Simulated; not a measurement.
# Simulated STM of Fe monolayer on Mg(0001), started antiferromagnetic

Aim: Tersoff-Hamann images and vacuum spectra of Fe monolayer on Mg(0001), started antiferromagnetic.

Calculated with an electronic-structure code; plane-wave DFT, PBE, built-in PAW, in the first sound run; inputs show where later runs differ.

In doubt: warnings of the run leave room for a lower electronic state, so energies may not be the lowest and differences between runs may mislead.

## 1. Set-up

The cell holds 10 atoms: 8 Mg and 2 Fe. Its edges and angles: a = 6.420 Å, b = 3.210 Å, c = 27.326 Å, α = 90.0°, β = 90.0°, γ = 60.0°. Vacuum lies along c.

## 2. Relaxing the slab

The structure is relaxed first, because levels and dipoles at a surface follow the positions of the outer atoms.

input.yaml reads:

```yaml
crystal:
  lattice:
    - [6.42, 0.0, 0.0]
    - [1.605, 2.7799415461, 0.0]
    - [0.0, 0.0, 27.3262558298]
  atoms:
    - { symbol: Mg, position: [0.0, 0.0, 0.3110561525] }
    - { symbol: Mg, position: [0.5, 0.0, 0.3110561525] }
    - { symbol: Mg, position: [0.33333333, 0.66666667, 0.4064413387] }
    - { symbol: Mg, position: [0.83333333, 0.66666667, 0.4064413387] }
    - { symbol: Mg, position: [0.0, 0.0, 0.5018265248] }
    - { symbol: Mg, position: [0.5, 0.0, 0.5018265248] }
    - { symbol: Mg, position: [0.33333333, 0.66666667, 0.597211711] }
    - { symbol: Mg, position: [0.83333333, 0.66666667, 0.597211711] }
    - { symbol: Fe, position: [0.0, 0.0, 0.6889438475], spin: 3.0 }
    - { symbol: Fe, position: [0.5, 0.0, 0.6889438475], spin: -3.0 }
magnetization:
  spin_polarized: true
kpoints:
  mp_grid: { grid: [5, 10, 1] }
hamiltonian:
  xc: pbe
scf:
  occupations: { method: fermi_dirac, width: 0.1 }
  convergence: { dr2_threshold: 1.0e-08 }
efield:
  axis: 3
  dipole_correction: true
  ramp_position: 0.97
  ramp_width: 0.06
relax:
  f_tol: 0.015
  max_steps: 90
  constraints: [{ sites: [0, 1, 2, 3] }]
output:
  write_potential: true
  write_density: true
  volumetric_format: npy
```

Run with:

```bash
dft run input.yaml --threads 4 --pin off --max-ram 6144MiB --backend cpu --events-out ev --progress --plain --runs-dir out
```

Numbers of over 12 decimals in the logs are rounded to 6 here.

What it wrote:

```text
Engine: dft, x86_64-unknown-linux-gnu
Pseudopotentials: kind: paw
Pseudopotential: Mg, paw, valence charge 10, recommended cutoff 420 eV (normal), Mg.paw
Pseudopotential: Fe, paw, valence charge 16, recommended cutoff 420 eV (normal), Fe.paw
Functional definition: PBE
  parameter kappa = 0.804
  parameter beta = 0.066725
  exchange = pbe_x(kappa = kappa, mu = beta*pi^2/3)
  correlation = pbe_c(beta = beta)
Crystal: 10 atoms, lattice volume = 487.698 Å³
Basis set: ecut = 420 eV, 9587 PW (Γ), exchange–correlation on 90×48×384 points (8 copies of the dense FFT grid, shifted against one another)
Bands: 71, of which v1, the nominal top of the filled ones, is band 56 counted from 1 (55 counted from 0)
Symmetry: 2 space group operations
k-points: 18 of 50 (time reversal used)
Non-local potential: Mg, projectors of the file, l = 0: 3, l = 1: 2, l = 2: 1
Non-local potential: Fe, projectors of the file, l = 0: 3, l = 1: 2, l = 2: 3, l = 3: 1
PAW form: soft (Blöchl's): semilocal exchange-correlation on the pseudo side does not see the compensation charge
PAW one-centre angular grid: Mg, 110 points (default); XC on 64 Gauss nodes
PAW one-centre angular grid: Fe, 590 points (default); XC on 64 Gauss nodes
Initial density: superposition of atomic densities (neutral atoms: chi_scale 0, normalization atom)
Starting moments: Σ|m| = 6 μB on 2 of 10 sites
Initial wavefunctions: pseudopotential atomic-orbital guess
Functional: x = pbe(κ = 0.804, μ = 0.219515), c = pbe(β = 0.066725)
SCF iter   1: F=—  HF=-24345.250307 eV  |F-HF|=—  |Δ(HF+E_count)|=         —  Δρ=1.33e-2 (↑1.33e-2 ↓1.33e-2)  dr2=1.95e1  dr2_m=2.34e-1  M=-0.000 μB ∫|m|=6.472 μB  β_m=0.30  ethr=3.10e-3  p=0.000 e·Å  D=4.69e-6 V/Å  ΔV_dip=-0.00 eV  dr2_dipole=1.09e1  V_vac-E_F(+/−)=5.04/5.04 eV  ⟨swp⟩=11.4  Hψ=12583  notcnv=0  defer=38
Mixer restart at iter 1: flushing history
efield: sawtooth ramp at fractional position 0.9700 (set: `efield.ramp_position`, or a place that a band, a saddle search or an elastic batch's reference lends), width 0.0600; the density the first Hamiltonian is built on has a dipole p = 0.000 e·Å; the dipole correction subtracts the counter field D = 4.69e-6 V/Å, which shifts the + side's vacuum level by -0.00 eV against the − side's; the planar-averaged density in the ramp window peaks in size at 1.2e-5 e/Å³
preconditioner: auto → LDOS  [metal: Δε(μ)=0.030 eV  Ē_g=4.415 eV  σ=0.100 eV  W_gap=0.07  n_scr=62 (ndim 8)  ℏωp=9.5 eV  f_vac=0.477  D(μ)=12.10/eV (n_scr^D=62)]
spin=Collinear: LDOS preconditioning applied to the charge; magnetization (m = ρ↑ − ρ↓) channel mixes plain (no charge-response kernel on spin).
SCF iter   2: F=—  HF=-24345.630656 eV  |F-HF|=—  |Δ(HF+E_count)|=   3.80e-1  Δρ=8.44e-3 (↑8.44e-3 ↓8.44e-3)  dr2=7.52e0  dr2_m=1.76e-1  M=-0.000 μB ∫|m|=6.670 μB  β_m=0.55  ethr=3.10e-3  p=-0.025 e·Å  D=-9.20e-3 V/Å  ΔV_dip=0.25 eV  dr2_dipole=4.33e0  V_vac-E_F(+/−)=4.87/4.61 eV  ⟨swp⟩=2.4  Hψ=3466  notcnv=0  defer=34
density mixer auto → msr1: a metal under ldos (density of states about μ 1.84 of a free-electron gas's, 62 screened modes)
SCF iter   3: F=—  HF=-24346.088290 eV  |F-HF|=—  |Δ(HF+E_count)|=   4.58e-1  Δρ=3.70e-3 (↑3.70e-3 ↓3.69e-3)  dr2=3.39e-1  dr2_m=4.79e-2  M=-0.001 μB ∫|m|=7.032 μB  β_m=0.66  ethr=3.10e-3  p=-0.075 e·Å  D=-2.80e-2 V/Å  ΔV_dip=0.77 eV  dr2_dipole=1.62e-1  V_vac-E_F(+/−)=4.48/3.71 eV  ⟨swp⟩=3.5  Hψ=3409  notcnv=0  defer=36
SCF iter   4: F=—  HF=-24346.151321 eV  |F-HF|=—  |Δ(HF+E_count)|=   6.30e-2  Δρ=2.82e-3 (↑2.82e-3 ↓2.82e-3)  dr2=1.39e-1  dr2_m=9.70e-3  M=-0.000 μB ∫|m|=7.105 μB  β_m=0.68  ethr=3.02e-4  p=-0.056 e·Å  D=-2.09e-2 V/Å  ΔV_dip=0.57 eV  dr2_dipole=2.92e-2  V_vac-E_F(+/−)=4.33/3.75 eV  ⟨swp⟩=2.4  Hψ=3915  notcnv=0  defer=28
SCF iter   5: F=—  HF=-24346.159766 eV  |F-HF|=—  |Δ(HF+E_count)|=         —  Δρ=1.17e-3 (↑1.17e-3 ↓1.17e-3)  dr2=9.69e-3  dr2_m=3.27e-3  M=-0.000 μB ∫|m|=7.103 μB  β_m=0.68  ethr=1.24e-4  p=-0.041 e·Å  D=-1.52e-2 V/Å  ΔV_dip=0.41 eV  dr2_dipole=2.41e-3  V_vac-E_F(+/−)=4.21/3.79 eV  ⟨swp⟩=2.0  Hψ=3539  notcnv=0  defer=28
SCF iter   6: F=—  HF=-24346.165086 eV  |F-HF|=—  |Δ(HF+E_count)|=   5.32e-3  Δρ=9.48e-4 (↑9.48e-4 ↓9.47e-4)  dr2=2.32e-3  dr2_m=2.16e-3  M=-0.000 μB ∫|m|=7.110 μB  β_m=0.53  ethr=8.65e-6  p=-0.041 e·Å  D=-1.53e-2 V/Å  ΔV_dip=0.42 eV  dr2_dipole=1.25e-4  V_vac-E_F(+/−)=4.17/3.75 eV  ⟨swp⟩=1.9  Hψ=3340  notcnv=0  defer=28
SCF iter   7: F=—  HF=-24346.171200 eV  |F-HF|=—  |Δ(HF+E_count)|=   6.11e-3  Δρ=6.62e-4 (↑6.62e-4 ↓6.62e-4)  dr2=9.17e-4  dr2_m=1.08e-3  M=-0.000 μB ∫|m|=7.110 μB  β_m=0.40  ethr=2.07e-6  p=-0.040 e·Å  D=-1.50e-2 V/Å  ΔV_dip=0.41 eV  dr2_dipole=1.24e-4  V_vac-E_F(+/−)=4.15/3.74 eV  ⟨swp⟩=2.0  Hψ=4765  notcnv=0  defer=28
SCF iter   8: F=—  HF=-24346.175020 eV  |F-HF|=—  |Δ(HF+E_count)|=   3.82e-3  Δρ=3.70e-4 (↑3.70e-4 ↓3.69e-4)  dr2=2.28e-4  dr2_m=3.62e-4  M=0.000 μB ∫|m|=7.100 μB  β_m=0.85  ethr=8.19e-7  p=-0.039 e·Å  D=-1.46e-2 V/Å  ΔV_dip=0.40 eV  dr2_dipole=6.94e-7  V_vac-E_F(+/−)=4.15/3.75 eV  ⟨swp⟩=2.0  Hψ=4814  notcnv=0  defer=28
SCF iter   9: F=—  HF=-24346.176489 eV  |F-HF|=—  |Δ(HF+E_count)|=   1.47e-3  Δρ=1.40e-4 (↑1.40e-4 ↓1.40e-4)  dr2=2.62e-4  dr2_m=3.07e-5  M=-0.000 μB ∫|m|=7.084 μB  β_m=0.93  ethr=2.03e-7  p=-0.041 e·Å  D=-1.51e-2 V/Å  ΔV_dip=0.41 eV  dr2_dipole=3.10e-5  V_vac-E_F(+/−)=4.16/3.74 eV  ⟨swp⟩=3.0  Hψ=5141  notcnv=0  defer=28
SCF iter  10: F=—  HF=-24346.176547 eV  |F-HF|=—  |Δ(HF+E_count)|=   5.78e-5  Δρ=1.19e-4 (↑1.19e-4 ↓1.18e-4)  dr2=6.14e-5  dr2_m=2.84e-5  M=0.000 μB ∫|m|=7.081 μB  β_m=0.93  ethr=2.03e-7  p=-0.041 e·Å  D=-1.52e-2 V/Å  ΔV_dip=0.42 eV  dr2_dipole=7.99e-6  V_vac-E_F(+/−)=4.16/3.74 eV  ⟨swp⟩=2.0  Hψ=4723  notcnv=0  defer=28
SCF iter  11: F=—  HF=-24346.176655 eV  |F-HF|=—  |Δ(HF+E_count)|=   1.08e-4  Δρ=6.42e-5 (↑6.42e-5 ↓6.40e-5)  dr2=3.13e-5  dr2_m=8.43e-6  M=-0.000 μB ∫|m|=7.079 μB  β_m=0.97  ethr=5.48e-8  p=-0.041 e·Å  D=-1.53e-2 V/Å  ΔV_dip=0.42 eV  dr2_dipole=4.34e-6  V_vac-E_F(+/−)=4.16/3.74 eV  ⟨swp⟩=2.0  Hψ=4742  notcnv=0  defer=28
SCF iter  12: F=—  HF=-24346.176693 eV  |F-HF|=—  |Δ(HF+E_count)|=   3.81e-5  Δρ=5.46e-5 (↑5.27e-5 ↓5.46e-5)  dr2=1.47e-5  dr2_m=6.17e-6  M=0.000 μB ∫|m|=7.081 μB  β_m=0.98  ethr=2.79e-8  p=-0.041 e·Å  D=-1.51e-2 V/Å  ΔV_dip=0.41 eV  dr2_dipole=2.21e-6  V_vac-E_F(+/−)=4.15/3.74 eV  ⟨swp⟩=2.0  Hψ=4701  notcnv=0  defer=28
[...]
SCF iter   8: F=—  HF=-24346.552354 eV  |F-HF|=—  |Δ(HF+E_count)|=   3.20e-7  Δρ=3.76e-6 (↑3.76e-6 ↓3.73e-6)  dr2=7.62e-8  dr2_m=3.12e-8  M=-0.000 μB ∫|m|=6.814 μB  β_m=0.96  ethr=9.13e-11  p=-0.033 e·Å  D=-1.23e-2 V/Å  ΔV_dip=0.34 eV  dr2_dipole=3.01e-10  V_vac-E_F(+/−)=4.08/3.75 eV  ⟨swp⟩=2.9  Hψ=4831  notcnv=0  defer=32
SCF iter   9: F=—  HF=-24346.552354 eV  |F-HF|=—  |Δ(HF+E_count)|=   1.31e-7  Δρ=2.50e-6 (↑2.47e-6 ↓2.50e-6)  dr2=3.68e-8  dr2_m=1.47e-8  M=-0.000 μB ∫|m|=6.814 μB  β_m=0.98  ethr=6.80e-11  p=-0.033 e·Å  D=-1.23e-2 V/Å  ΔV_dip=0.34 eV  dr2_dipole=6.50e-9  V_vac-E_F(+/−)=4.08/3.75 eV  ⟨swp⟩=2.0  Hψ=4659  notcnv=0  defer=32
SCF iter  10: F=—  HF=-24346.552355 eV  |F-HF|=—  |Δ(HF+E_count)|=   1.33e-7  Δρ=2.07e-6 (↑1.86e-6 ↓2.07e-6)  dr2=2.41e-8  dr2_m=6.49e-9  M=-0.000 μB ∫|m|=6.814 μB  β_m=0.99  ethr=3.29e-11  p=-0.033 e·Å  D=-1.23e-2 V/Å  ΔV_dip=0.34 eV  dr2_dipole=1.75e-11  V_vac-E_F(+/−)=4.08/3.75 eV  ⟨swp⟩=2.7  Hψ=4762  notcnv=0  defer=32
SCF iter  11: F=—  HF=-24346.552355 eV  |F-HF|=—  |Δ(HF+E_count)|=   3.51e-8  Δρ=1.26e-6 (↑1.26e-6 ↓9.45e-7)  dr2=5.14e-9  dr2_m=3.42e-9  M=-0.000 μB ∫|m|=6.814 μB  β_m=1.00  ethr=2.15e-11  p=-0.033 e·Å  D=-1.23e-2 V/Å  ΔV_dip=0.34 eV  dr2_dipole=1.07e-9  V_vac-E_F(+/−)=4.08/3.75 eV  ⟨swp⟩=2.2  Hψ=4746  notcnv=0  defer=32
SCF iter  12: F=—  HF=-24346.552355 eV  |F-HF|=—  |Δ(HF+E_count)|=   1.14e-8  Δρ=7.58e-7 (↑6.31e-7 ↓7.58e-7)  dr2=3.85e-9  dr2_m=5.86e-10  M=-0.000 μB ∫|m|=6.814 μB  β_m=0.99  ethr=4.59e-12  p=-0.033 e·Å  D=-1.23e-2 V/Å  ΔV_dip=0.34 eV  dr2_dipole=2.74e-10  V_vac-E_F(+/−)=4.08/3.75 eV  ⟨swp⟩=2.6  Hψ=4779  notcnv=0  defer=32
SCF iter  13: F=—  HF=-24346.552355 eV  |F-HF|=—  |Δ(HF+E_count)|=   3.64e-9  Δρ=3.66e-7 (↑3.08e-7 ↓3.66e-7)  dr2=2.45e-9  dr2_m=1.10e-10  M=-0.000 μB ∫|m|=6.814 μB  β_m=0.91  ethr=3.44e-12  p=-0.033 e·Å  D=-1.23e-2 V/Å  ΔV_dip=0.34 eV  dr2_dipole=8.98e-10  V_vac-E_F(+/−)=4.08/3.75 eV  ⟨swp⟩=2.0  Hψ=4729  notcnv=0  defer=32
SCF iter  14: F=-24346.552355 eV  HF=-24346.552355 eV  |F-HF|=1.65e-9  |Δ(HF+E_count)|=  6.66e-10  Δρ=3.66e-7 (↑3.36e-7 ↓3.66e-7)  dr2=1.78e-9  dr2_m=1.90e-10  M=0.000 μB ∫|m|=6.814 μB  ethr=2.19e-12  p=-0.033 e·Å  D=-1.23e-2 V/Å  ΔV_dip=0.34 eV  dr2_dipole=8.65e-11  V_vac-E_F(+/−)=4.08/3.75 eV  ⟨swp⟩=5.6  Hψ=13575  notcnv=0
SCF 5 converged in 14 iterations: F = -24346.552355 eV  dr2 = 1.78e-9
relax step   5: F+E_penalty+E_count = -24346.55235459 eV  Δ(F+E_penalty+E_count) = -3.227e-4 eV  max|allowed force component| = 1.882e-3 eV/Å  Δτ_max = 0.0154 Å  (14 SCF iters, accepted)
NSCF: frozen V_eff on 18 k-points
the band table was solved once a step of the walk had ended and its energy, with any forces and stress, was formed, with the checks that follow a solve (12190 applications of the Hamiltonian). They found nothing against the state; the energy, forces and stress were not computed again (output.eigenvalues in the input reference)
WARN: The output density's exchange-correlation potential varies sharply where the density is thin. Do not read a vacuum level from v_tot or v_xc, or from such a field of the output density. On a cell that repeats whose density bears no net charge and no dipole along the vacuum's axis use v_es (v_loc + v_h of the components); under efield.dipole_correction with no amplitude use v_es + v_field, which holds any externa [...]
WARN: an SCF from ferromagnetic starting moments (0.00, 0.00, 0.00, 0.00, 0.00, 0.00, 0.00, 0.00, -3.03, -3.03 Bohr magnetons, atom by atom) was not made, by what the run has read of turns of its moments that order reads lower: the deck asks for what bars it, or types moments that do (magnetization.spin_polarized, in the input reference, names some of the keys), or the run goes by scf.lower_state_search: light, the default, which as a rule tries one only behind a close that has lost an order of both signs, or on which an open d or half-filled 4f shell of a PAW file has lost a moment that was set nearer to Hund's than to what is left; [rest of the remark cut]
SCF converged after 14 iterations
Magnetization: 0.0000 μB (56.0000 up, 56.0000 down)
Absolute magnetization: 6.8152 μB (∫|ρ↑−ρ↓|, with the PAW one-centre terms)
Spin contamination: 3.0270 ħ² per cell (⟨S²⟩ above its minimum at these occupations)
Per-site moments (μB) at R_I (Å): [(0.00268678, 1.319268), (-0.0026868, 1.319268), (-0.00119395, 1.319268), (0.00119391, 1.319268), (0.00508864, 1.324125), (-0.00508867, 1.324125), (0.020840, 1.141304), (-0.020840, 1.141304), (3.042543, 1.141304), (-3.042529, 1.141304)]
Free energy (F): -24346.552355 eV
Harris-Foulkes:  -24346.552355 eV  (|F-HF|=1.65e-9)
Internal energy: -24346.259133 eV  (E = F + TS)
E sigma→0 (E₀):  -24346.405744 eV
Entropy (-TS):   -0.293222 eV (-29.322 meV/atom)
Fermi energy:    0.830937 eV
Dipole field:    D = -0.012278 V/Å  (p = -0.033092 e·Å, saw-weighted, corrected)
Work function:   Φ+ = 4.0815 eV   Φ− = 3.7460 eV
Levels:          The Fermi level and band energies are counted from a zero that moves with the ramp; work functions are not
--- Per-component energies (eV) ---
  E_band       = -4234.751924
  E_kinetic    = 1280.499572
  E_local      = -102286.207010  (includes V_loc(G=0)·N_el)
  E_nonlocal   = 1222.698418
  E_hartree    = 48485.929080
  E_xc         = -451.446048
  E_vxc        = -580.940933  (∫ρ·V_xc dr)
  E_paw        = -5084.376489  (= ΣΔE_a)
  E_vpaw       = -843.342463  (= ΣTr[D̂ρ^β])
  E_aug_tail   = 0.001614  (compensation charges beyond the density's cutoff)
  E_efield     = 0.000203  (sawtooth field / dipole correction)
  E_vefield    = 0.680161  (∫n·V_field dr)
  E_ewald      = 32486.641526
  E_smearing   = -0.293222  (= −TS)
  E_closure    = 0.000000  (closes the sum)
  Σ components = -24346.552355   (vs F -24346.552355, Δ=0.00e0)
--- Forces (eV/Å), atoms counted from 1 ---
  atom   1  Mg     0.00032638    -0.00018843    -0.05510155
  atom   2  Mg     0.00032621    -0.00018834    -0.05510153
  atom   3  Mg    -0.00034424     0.00019875     0.05648932
  atom   4  Mg    -0.00034445     0.00019887     0.05648907
  atom   5  Mg     0.00009484    -0.00005476    -0.00037893
  atom   6  Mg     0.00009484    -0.00005476    -0.00037961
  atom   7  Mg    -0.00050609     0.00029219     0.00087943
  atom   8  Mg    -0.00052347     0.00030222     0.00087233
  atom   9  Fe     0.00044004    -0.00025406    -0.00187351
  atom  10  Fe     0.00043792    -0.00025283    -0.00188155
  max |Σ_I F_I| component: 1.35e-5 eV/Å
--- Band table (eV; the first three rows and the last of 36) ---
  k-point 0 ↑: bands = [... 52 lower, -0.5467, -0.3686, 0.1522, 0.2283, 0.4143, 0.8064, 1.1392, 1.4975, ... 11 higher]
  k-point 1 ↑: bands = [... 52 lower, -0.3129, 0.0003, 0.2371, 0.3813, 0.6456, 1.0080, 1.2187, 1.3230, ... 11 higher]
  k-point 2 ↑: bands = [... 52 lower, -0.4089, 0.3959, 0.5376, 0.7218, 0.9099, 1.1817, 1.4670, 1.7355, ... 11 higher]
  k-point 17 ↓: bands = [... 52 lower, -1.3869, -0.1152, -0.0248, 0.5444, 0.7300, 1.0566, 1.3852, 1.6153, ... 11 higher]
--- Relaxed structure (5 steps of the walk, 5 accepted, 0 SCFs on fresh bases) ---
  F+E_penalty+E_count = -24346.55235459 eV   max|allowed force component| = 1.882e-3 eV/Å
  atoms:
    - { symbol: Mg, position: [0.0, 0.0, 0.311056] }
    - { symbol: Mg, position: [0.5, 0.0, 0.311056] }
    - { symbol: Mg, position: [0.33333333, 0.666667, 0.406441] }
    - { symbol: Mg, position: [0.83333333, 0.666667, 0.406441] }
    - { symbol: Mg, position: [0.000353457, -0.000353457, 0.503319] }
    - { symbol: Mg, position: [0.500353, -0.00035349, 0.503319] }
    - { symbol: Mg, position: [0.332787, 0.667213, 0.600024] }
    - { symbol: Mg, position: [0.832787, 0.667213, 0.600025] }
    - { symbol: Fe, position: [-0.00143808, 0.00143808, 0.675286] }
    - { symbol: Fe, position: [0.498562, 0.00143835, 0.675286] }
```

The job ended after 3 min (4 threads of Intel Xeon Platinum 8488C (Sapphire Rapids), shared host; peak memory 1.7 GiB).

Relaxation path:

| step | energy less that of the first step (eV) | largest force component (eV/Å) |
| --- | --- | --- |
| 1 | 0.0000 | 0.6760 |
| 2 | -0.3172 | 0.3443 |
| 3 | -0.3584 | 0.2421 |
| 4 | -0.3752 | 0.0276 |
| 5 | -0.3755 | 0.0019 |

Forces are held to the 2 operations that the run works with; a distortion that breaks them can't arise in this run.

The atoms that moved most (Å):

| atom | dx | dy | dz | length |
| --- | --- | --- | --- | --- |
| Fe9 | -0.007 | 0.004 | -0.373 | 0.373 |
| Fe10 | -0.007 | 0.004 | -0.373 | 0.373 |
| Mg8 | -0.003 | 0.002 | 0.077 | 0.077 |
| Mg7 | -0.003 | 0.002 | 0.077 | 0.077 |
| Mg6 | 0.002 | -0.001 | 0.041 | 0.041 |
| Mg5 | 0.002 | -0.001 | 0.041 | 0.041 |

Numbers from this step:

```yaml
energy_at_zero_smearing: -24346.4057 eV
work_function_upper_face: 4.082 eV
work_function_lower_face: 3.746 eV
dipole_along_the_normal: -0.03309 e·Å
step_between_the_vacuum_levels: 0.3355 eV
```

Site moment by atom:

| atom | site moment (μB) |
| --- | --- |
| Mg1 | 0.00 |
| Mg2 | 0.00 |
| Mg3 | 0.00 |
| Mg4 | 0.00 |
| Mg5 | 0.01 |
| Mg6 | -0.01 |
| Mg7 | 0.02 |
| Mg8 | -0.02 |
| Fe9 | 3.04 |
| Fe10 | -3.04 |

The relaxation took 5 steps and lowered the energy by 0.38 eV; the largest force on the free atoms ends at 0.0019 eV/Å.

The work function of the upper face is 4.08 eV.

(Part 1 of 3 ends here.)

[Logs are printed without paths, hosts, clocks, repeated set-up lines and the standing remarks that a program may print on its own settings, such as how far it seeks lower states.]

[Hosts, paths, dates, database ids (printed as entryN), source tags and the programs' standing remarks are cut or masked in the printed files.]
